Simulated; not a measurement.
# Band gap of ZrSe2 (1T monolayer) from density functionals to GW

Aim: the gap of ZrSe2 (1T monolayer) at several levels of theory on one structure, with the time that each takes.

Calculated with an electronic-structure code; density functionals, hybrids and G0W0, plane waves, PAW.

## 1. The starting structure

The cell holds 3 atoms: 1 Zr and 2 Se. Cell: a = 3.718 Å, b = 3.718 Å, c = 29.400 Å, α = 90.0°, β = 90.0°, γ = 120.0°. Vacuum lies along c.

The structure was relaxed with LDA. The runs that relaxed it are not among those shown. The Coulomb interaction is cut off across the vacuum.

The logs state that the PAW files were generated under PBE.

## 2. LDA on the 6×6×1 mesh

Levels along a band path and on the mesh show where this functional puts the band edges.

This step: DFT, LDA, plane waves, PAW; PAW set soft_1.

Contents of input.yaml:

```yaml
crystal:
  lattice:
    - [3.7183383315, 0.0, 0.0]
    - [-1.8591691658, 3.220175455, 0.0]
    - [0.0, 0.0, 29.4]
  atoms:
    - { symbol: Zr, position: [0.0, 0.0, 0.5] }
    - { symbol: Se, position: [0.3333333333, 0.6666666667, 0.5531124718] }
    - { symbol: Se, position: [0.6666666667, 0.3333333333, 0.4468875282] }
  periodic: [true, true, false]
kpoints:
  mp_grid: { grid: [6, 6, 1] }
  band_path:
    path:
      - [0, 0, 0]
      - [0.5, 0, 0]
      - [0.3333333333333, 0.3333333333333, 0]
      - [0, 0, 0]
    npoints: 10
hamiltonian:
  xc: lda
  pseudopotentials: { kind: paw, paw: { folder: soft_1 }, xc_functional: pbe }
scf:
  occupations: { method: fermi_dirac, width: 0.02 }
  n_extra_bands: 5
output:
  eigenvalues: true
  forces: true
  stress: true
  write_density: true
  write_potential: true
  elf: true
  volumetric_format: npy
```

Command:

```bash
$ dft run input.yaml --threads 4 --pin off --max-ram 17510MiB --backend cpu --events-out ev --progress --plain --runs-dir out
```

Numbers of over 12 decimals in the logs are rounded to 6 here.

The log of the run:

```text
scf.n_extra_bands = 5 over 22 filled bands (N_el = 44.0): the run solves 27 bands
Engine: dft, aarch64-unknown-linux-gnu
Pseudopotentials: kind: paw
Pseudopotential: Zr, paw, valence charge 12, recommended cutoff 420 eV (normal), soft_1/Zr.paw
Pseudopotential: Se, paw, valence charge 16, recommended cutoff 420 eV (normal), soft_1/Se.paw
Functional definition: SPW92
  exchange = slater_x
  correlation = pw_c
Crystal: 3 atoms, lattice volume = 352.027 Å³
Basis set: ecut = 420 eV, 6879 PW (Γ)
Bands: 27, of which v1, the nominal top of the filled ones, is band 22 counted from 1 (21 counted from 0)
Symmetry: 12 space group operations
Space group: P-3m1 (ITA 164), of the structure as read, at distance tolerance 7.1e-5 Å
k-points: 7 of 36
Non-local potential: Zr, projectors of the file, l = 0: 3, l = 1: 2, l = 2: 2, l = 3: 1
Non-local potential: Se, projectors of the file, l = 0: 2, l = 1: 2, l = 2: 3, l = 3: 1
PAW form: soft (Blöchl's): semilocal exchange-correlation on the pseudo side does not see the compensation charge
PAW frozen core: Zr, regenerated for the run's functional, and the local potential with it (the file was generated under x = pbe(κ = 0.804, μ = 0.219515), c = pbe(β = 0.066725))
PAW frozen core: Se, regenerated for the run's functional, and the local potential with it (the file was generated under x = pbe(κ = 0.804, μ = 0.219515), c = pbe(β = 0.066725))
PAW one-centre angular grid: Zr, 590 points (default); XC on 64 Gauss nodes
PAW one-centre angular grid: Se, 590 points (default); XC on 64 Gauss nodes
Initial density: superposition of atomic densities (neutral atoms: chi_scale 0, normalization atom)
Initial wavefunctions: pseudopotential atomic-orbital guess
Functional: x = slater, c = lda
SCF iter   1: F=—  HF=-14848.470039 eV  |F-HF|=—  |Δ(HF+E_count)|=         —  Δρ=1.79e-2  dr2=1.74e0  ethr=3.10e-3  ⟨swp⟩=14.0  Hψ=1208  notcnv=0
preconditioner: auto → Resta (q_TF=auto, 1.929 Å⁻¹)  ε∞=1.9  [insulator: Δε(μ)=0.924 eV  Ē_g=8.511 eV  σ=0.020 eV  W_gap=1.00  n_scr=18 (ndim 8)  ℏωp=7.9 eV  f_vac=0.761  D(μ)=0.00/eV (n_scr^D=0)  ε∞_Penn≈1.9  vacuum switching on, ρ_ref=5.3e-3 e/Å³]
SCF iter   2: F=—  HF=-14847.914789 eV  |F-HF|=—  |Δ(HF+E_count)|=   5.55e-1  Δρ=6.74e-3  dr2=2.12e-1  ethr=3.10e-3  ⟨swp⟩=4.1  Hψ=425  notcnv=0  defer=6
SCF iter   3: F=—  HF=-14847.878756 eV  |F-HF|=—  |Δ(HF+E_count)|=   3.60e-2  Δρ=3.94e-3  dr2=1.03e-1  ethr=4.82e-4  ⟨swp⟩=3.7  Hψ=378  notcnv=0  defer=6
SCF iter   4: F=—  HF=-14847.861507 eV  |F-HF|=—  |Δ(HF+E_count)|=   1.72e-2  Δρ=1.49e-3  dr2=8.34e-3  ethr=2.33e-4  ⟨swp⟩=3.3  Hψ=293  notcnv=0  defer=6
SCF iter   5: F=—  HF=-14847.860829 eV  |F-HF|=—  |Δ(HF+E_count)|=   6.78e-4  Δρ=3.31e-4  dr2=2.72e-4  ethr=1.90e-5  ⟨swp⟩=3.3  Hψ=403  notcnv=0  defer=6
SCF iter   6: F=—  HF=-14847.860899 eV  |F-HF|=—  |Δ(HF+E_count)|=   7.03e-5  Δρ=7.64e-5  dr2=2.48e-5  ethr=6.17e-7  ⟨swp⟩=3.7  Hψ=380  notcnv=0  defer=6
SCF iter   7: F=—  HF=-14847.860890 eV  |F-HF|=—  |Δ(HF+E_count)|=   9.79e-6  Δρ=1.87e-5  dr2=2.56e-6  ethr=5.65e-8  ⟨swp⟩=3.4  Hψ=368  notcnv=0  defer=6
SCF iter   8: F=-14847.860890 eV  HF=-14847.860890 eV  |F-HF|=1.17e-8  |Δ(HF+E_count)|=   3.60e-7  Δρ=3.37e-6  dr2=7.45e-8  ethr=2.27e-10  ⟨swp⟩=22.0  Hψ=2178  notcnv=0
SCF 1 converged in 8 iterations: F = -14847.860890 eV  dr2 = 7.45e-8
[...]
NSCF: frozen V_eff on 31 k-points
WARN: The output density's exchange-correlation potential varies sharply where the density is thin. Do not read a vacuum level from v_tot or v_xc, or from such a field of the output density. On a cell that repeats whose density bears no net charge and no dipole along the vacuum's axis use v_es (v_loc + v_h of the components); under efield.dipole_correction with no amplitude use v_es + v_field, which holds any externa [...]
SCF converged after 8 iterations
Free energy (F): -14847.860890 eV
Harris-Foulkes:  -14847.860890 eV  (|F-HF|=1.17e-8)
Internal energy: -14847.860861 eV  (E = F + TS)
E sigma→0 (E₀):  -14847.860875 eV
Entropy (-TS):   -0.000030 eV (-0.010 meV/atom)
Fermi energy:    -5.538004 eV
--- Per-component energies (eV) ---
  E_band       = -1534.449620
  E_kinetic    = 540.324182
  E_local      = -89667.026341  (includes V_loc(G=0)·N_el)
  E_nonlocal   = -623.966267
  E_hartree    = 44533.261561
  E_xc         = -324.131016
  E_vxc        = -364.909179  (∫ρ·V_xc dr)
  E_paw        = -6950.013506  (= ΣΔE_a)
  E_vpaw       = -485.410256  (= ΣTr[D̂ρ^β])
  E_aug_tail   = -0.000769  (compensation charges beyond the density's cutoff)
  E_ewald      = 37638.886175
  E_core_change = 4.805120  (= ΣΔE_core)
  E_smearing   = -0.000030  (= −TS)
  E_closure    = 0.000000  (closes the sum)
  Σ components = -14847.860890   (vs F -14847.860890, Δ=0.00e0)
--- Forces (eV/Å), atoms counted from 1 ---
  atom   1  Zr     0.00000000     0.00000000     0.00000000
  atom   2  Se     0.00000000    -0.00000000     0.00531272
  atom   3  Se    -0.00000000     0.00000000    -0.00531272
  max |Σ_I F_I| component: 8.67e-19 eV/Å
--- 2D stress c σ (N/m, compression-positive) ---
        0.030088       0.000000       0.000000
        0.000000       0.030088       0.000000
        0.000000       0.000000       0.000000
  P = ½ c Tr σ = 0.0301 N/m
--- Band table (eV; the first three rows and the last of 7) ---
  k-point 0: bands = [... 18 lower, -8.3533, -6.9954, -5.6807, -5.6807, -4.6807, -4.6807, -4.0825, -1.1828, ... 1 higher]
  k-point 1: bands = [... 18 lower, -8.2254, -7.4277, -6.4989, -6.4260, -4.7281, -3.8513, -3.5617, -2.0408, ... 1 higher]
  k-point 2: bands = [... 18 lower, -8.5910, -8.1910, -6.9457, -6.8234, -5.2020, -3.2405, -2.9847, -1.3322, ... 1 higher]
  k-point 6: bands = [... 18 lower, -9.3431, -7.9470, -7.9470, -7.8038, -3.8801, -3.2686, -3.2686, -1.1540, ... 1 higher]
```

It took 2.8 s on 4 threads of Arm Neoverse V2, shared host; peak memory 0.65 GiB; 10 s of CPU time.

The column dr2 measures how far the density is from self-consistency, as an energy; F and HF (Harris–Foulkes) agree once it is small.

This step gave:

- filled bands: 22
- gap: 0.2935 eV
- valence top at: Γ
- conduction bottom at: M
- least direct gap: 1.0000 eV
- cell height: 29.40 Å
- thickness between outer atoms: 3.123 Å
- ionisation potential (top face): 5.681 eV
- electron affinity (top face): 5.387 eV

Over mesh and path the gap is 0.293 eV, from k = Γ to k = (0.500, 0.000, 0.000). The least direct gap found is 1.000 eV, at k = Γ. The program's warnings for this run: xc potential rough in thin density.

## 3. LDA+SOC on the 6×6×1 mesh

This run has two-component orbitals with spin-orbit coupling.

This step: DFT, LDA with spin-orbit coupling, plane waves, PAW; PAW set soft_1.

Contents of input.yaml:

```yaml
crystal:
  lattice:
    - [3.7183383315, 0.0, 0.0]
    - [-1.8591691658, 3.220175455, 0.0]
    - [0.0, 0.0, 29.4]
  atoms:
    - { symbol: Zr, position: [0.0, 0.0, 0.5] }
    - { symbol: Se, position: [0.3333333333, 0.6666666667, 0.5531124718] }
    - { symbol: Se, position: [0.6666666667, 0.3333333333, 0.4468875282] }
  periodic: [true, true, false]
kpoints:
  mp_grid: { grid: [6, 6, 1] }
  band_path:
    path: [[0.0, 0.0, 0.0], [0.5, 0.0, 0.0], [0.3333333333, 0.3333333333, 0.0]]
    npoints: 1
hamiltonian:
  xc: lda
  pseudopotentials: { kind: paw_fr, paw: { folder: soft_1 }, xc_functional: pbe }
scf:
  occupations: { method: fermi_dirac, width: 0.02 }
  n_extra_bands: 10
magnetization:
  noncollinear: true
  spin_orbit: true
output:
  eigenvalues: true
  forces: true
  stress: true
```

The log of the run:

```text
[...]
non-collinear run that drives no moment, with spin-orbit: no starting moment large enough to seed its density (crystal.atoms[].spin), no starting occupations that ask for one, no magnetisation constraint and no magnetic field, so the semilocal B_xc is pinned to zero
Crystal: 3 atoms, lattice volume = 352.027 Å³
Basis set: ecut = 420 eV, 6879 PW (Γ)
Bands: 54, of which v1, the nominal top of the filled ones, is band 44 counted from 1 (43 counted from 0)
Symmetry: 12 space group operations + 12 with time reversal
[...]
k-points: 7 of 36
Projection manifold: j_resolved (fully-relativistic pseudo-atomic orbitals)
[...]
Fermi energy:    -5.459092 eV
[...]
--- Forces (eV/Å), atoms counted from 1 ---
  atom   1  Zr     0.00000000    -0.00000000     0.00000000
  atom   2  Se     0.00000000    -0.00000000     0.01182928
  atom   3  Se     0.00000000     0.00000000    -0.01182928
  max |Σ_I F_I| component: 3.47e-18 eV/Å
--- 2D stress c σ (N/m, compression-positive) ---
        0.012552       0.000000       0.000000
        0.000000       0.012552       0.000000
        0.000000       0.000000       0.000000
  P = ½ c Tr σ = 0.0126 N/m
--- Band table (eV; the first three rows and the last of 7) ---
  k-point 0: bands = [... 40 lower, -5.8178, -5.8178, -5.5137, -5.5137, -4.6813, -4.6813, -4.6715, -4.6715, ... 6 higher]
  k-point 1: bands = [... 40 lower, -6.5662, -6.5662, -6.3375, -6.3375, -4.7229, -4.7229, -3.8497, -3.8497, ... 6 higher]
  k-point 2: bands = [... 40 lower, -7.0205, -7.0205, -6.7455, -6.7455, -5.1962, -5.1962, -3.2397, -3.2397, ... 6 higher]
  k-point 6: bands = [... 40 lower, -7.9407, -7.9407, -7.7718, -7.7718, -3.8755, -3.8755, -3.3096, -3.3096, ... 6 higher]
[key lines of the parts left out:]
SCF converged after 9 iterations
Magnetization: |M| = 0.0000 μB,  M = (+0.0000, +0.0000, +0.0000) μB
Free energy (F): -14848.993249 eV
```

The job ended after 10 s (4 threads; peak memory 1.4 GiB).

Numbers from this step:

```
gap                             : 0.1321 eV
valence top at                  : Γ
conduction bottom at            : M
least direct gap                : 0.8324 eV
cell height                     : 29.40 Å
thickness between outer atoms   : 3.123 Å
ionisation potential (top face) : 5.514 eV
electron affinity (top face)    : 5.382 eV
```

Over mesh and listed points the gap is 0.132 eV, from k = Γ to k = (0.500, 0.000, 0.000). The least direct gap found is 0.832 eV, at k = Γ. LDA+SOC against LDA: 0.132 − 0.293 = −0.161 eV, with the same mesh, set of files (read in its fully relativistic form for the spin-orbit run) and cutoff, and both edges at the same k points. The spin-orbit run sees mesh and listed points alone, so its gap is an upper bound: the coupling can move an edge off these points, and the change over the zone, its sign included where it is small, is not known.

## 4. HSE06 on the 6×6×1 mesh

HSE06 mixes in a quarter of exact exchange at short range.

This step: DFT, HSE06, plane waves, PAW; PAW set soft_1.

input.yaml, the sections that differ from step 3:

```yaml
hamiltonian:
  xc: hse06
  pseudopotentials: { kind: paw, paw: { folder: soft_1 } }
scf:
  occupations: { method: fixed }
  n_extra_bands: 5
output:
  eigenvalues: true
# crystal, kpoints: as in step 3
# magnetization: removed
```

The log of the run:

```text
[...]
davidson cushion auto → on  (no smearing: the cushion is to keep the highest requested band from converging to the state above it; pin scf.eigensolver.cushion to override)
Crystal: 3 atoms, lattice volume = 352.027 Å³
Basis set: ecut = 420 eV, 6879 PW (Γ)
Bands: 27, of which v1, the nominal top of the filled ones, is band 22 counted from 1 (21 counted from 0)
Symmetry: 12 space group operations
[...]
k-points: 7 of 36
[...]
k-point 0: bands = [... 18 lower, -8.9904, -7.4023, -6.0095, -6.0095, -4.1789, -4.1789, -3.4782, -0.6784, ... 1 higher]
  k-point 1: bands = [... 18 lower, -8.8611, -7.8420, -6.9017, -6.7565, -4.2416, -3.3085, -2.9534, -1.5102, ... 1 higher]
  k-point 2: bands = [... 18 lower, -9.2006, -8.8211, -7.4061, -7.2705, -4.7679, -2.5663, -2.2808, -0.7481, ... 1 higher]
  k-point 6: bands = [... 18 lower, -10.0439, -8.5321, -8.5321, -8.4021, -3.2487, -2.6102, -2.6102, -0.5833, ... 1 higher]
  the weakly bound empty levels are not read free of the cell's end (exact_exchange)
[key lines of the parts left out:]
Free energy (F): -15131.660552 eV
Fermi energy:    -6.009487 eV
```

The job ended after 60 s (4 threads; peak memory 4.9 GiB).

Numbers from this step:

```
gap                             : 1.024 eV
valence top at                  : Γ
conduction bottom at            : M
least direct gap                : 1.831 eV
ionisation potential (top face) : 6.009 eV
electron affinity (top face)    : 4.986 eV
exact-exchange fraction         : 0.25
```

Over mesh and listed points the gap is 1.024 eV, from k = Γ to k = (0.500, 0.000, 0.000). The least direct gap found is 1.831 eV, at k = Γ. HSE06 against LDA: 1.024 − 0.293 = +0.731 eV. The runs also differ in occupations, so how much of this comes from the functional alone is not known.

## 5. G0W0@LDA, 6×6×1 mesh, 418 empty bands, screening to 65 eV, PAW set soft_1 files

G0W0 replaces the xc potential by a self-energy built once from the orbitals of the start. Levels are corrected in the window of bands that the input names, at points of the mesh.

This step: G0W0 on LDA, plane waves, PAW; PAW set soft_1.

Contents of input.yaml:

```yaml
crystal:
  lattice:
    - [3.7183383315, 0.0, 0.0]
    - [-1.8591691658, 3.220175455, 0.0]
    - [0.0, 0.0, 29.4]
  atoms:
    - { symbol: Zr, position: [0.0, 0.0, 0.5] }
    - { symbol: Se, position: [0.3333333333, 0.6666666667, 0.5531124718] }
    - { symbol: Se, position: [0.6666666667, 0.3333333333, 0.4468875282] }
  periodic: [true, true, false]
kpoints:
  mp_grid: { grid: [6, 6, 1] }
hamiltonian:
  xc: lda
  pseudopotentials: { kind: paw, paw: { folder: soft_1 }, xc_functional: pbe }
scf:
  occupations: { method: fixed }
  convergence: { dr2_threshold: 1.0e-10 }
gw:
  n_empty_bands: 418
  ecut_chi: 65.0
  qp_bands: [v2, c2]
  qp_kpoints: band_edges
  screening: { model: contour_deformation }
```

The log of the run:

```text
[...]
Crystal: 3 atoms, lattice volume = 352.027 Å³
Basis set: ecut = 420 eV, 6879 PW (Γ)
Bands: 27, of which v1, the nominal top of the filled ones, is band 22 counted from 1 (21 counted from 0)
Symmetry: 12 space group operations
[...]
k-points: 7 of 36
[...]
1    24     -3.8512   -11.2754    -4.8523   -16.8482  0.6584    -3.0693    -3.1308  root
[...]
5    21     -7.8858   -17.1840     2.1677   -14.8817  0.6488    -8.0216    -8.0204  root
     5    22     -7.2659   -17.2835     2.1923   -14.9055  0.6556    -7.4548    -7.4516  root
     5    23     -4.4894   -10.5348    -4.4634   -15.6659  0.6685    -3.7730    -3.8217  root
     5    24     -3.3401   -10.5566    -5.4363   -16.7428  0.6503    -2.5226    -2.5902  root
[key lines of the parts left out:]
SCF converged after 11 iterations
Free energy (F): -14847.860887 eV
Fermi energy:    -5.680429 eV
```

Elapsed: 2.3 min, on 4 threads; peak memory 2.6 GiB; 8.9 min of CPU time.

This step gave:

* bands summed: 440
* plane waves in the screening matrix: 465
* G0W0 gap over the corrected points: 1.016 eV
* k of the valence top: 0, 0, 0
* k of the conduction bottom: 0, -0.5, 0
* starting gap on the mesh: 0.2934 eV
* Z at the valence top: 0.6881
* Z at the conduction bottom: 0.6813
* least direct G0W0 gap over the corrected points: 1.827 eV

Over 6 of 7 irreducible mesh points the G0W0 gap is 1.016 eV, from k = Γ to k = (0.000, -0.500, 0.000). The LDA gap of this run on the mesh is 0.293 eV. The two states that bound the G0W0 gap lie that far apart at the start, so the correction of the gap is 1.016 − 0.293 = +0.723 eV.

(Part 1 of 2 ends here.)

[Paths, hosts, dates, memory and timing lines, banners, echoed tables and standing remarks are left out of the program output.]

[Logs are printed without paths, hosts, clocks, repeated set-up lines and the standing remarks that a program may print on its own settings, such as how far it seeks lower states.]

[Runs of the session that timed out or met a known fault of the program may be left out.]

[Cells called generated may have been cut or substituted from an entry of the Crystallography Open Database or the Materials Project.]

[Hosts, paths, dates, database ids (printed as entryN), source tags and the programs' standing remarks are cut or masked in the printed files.]
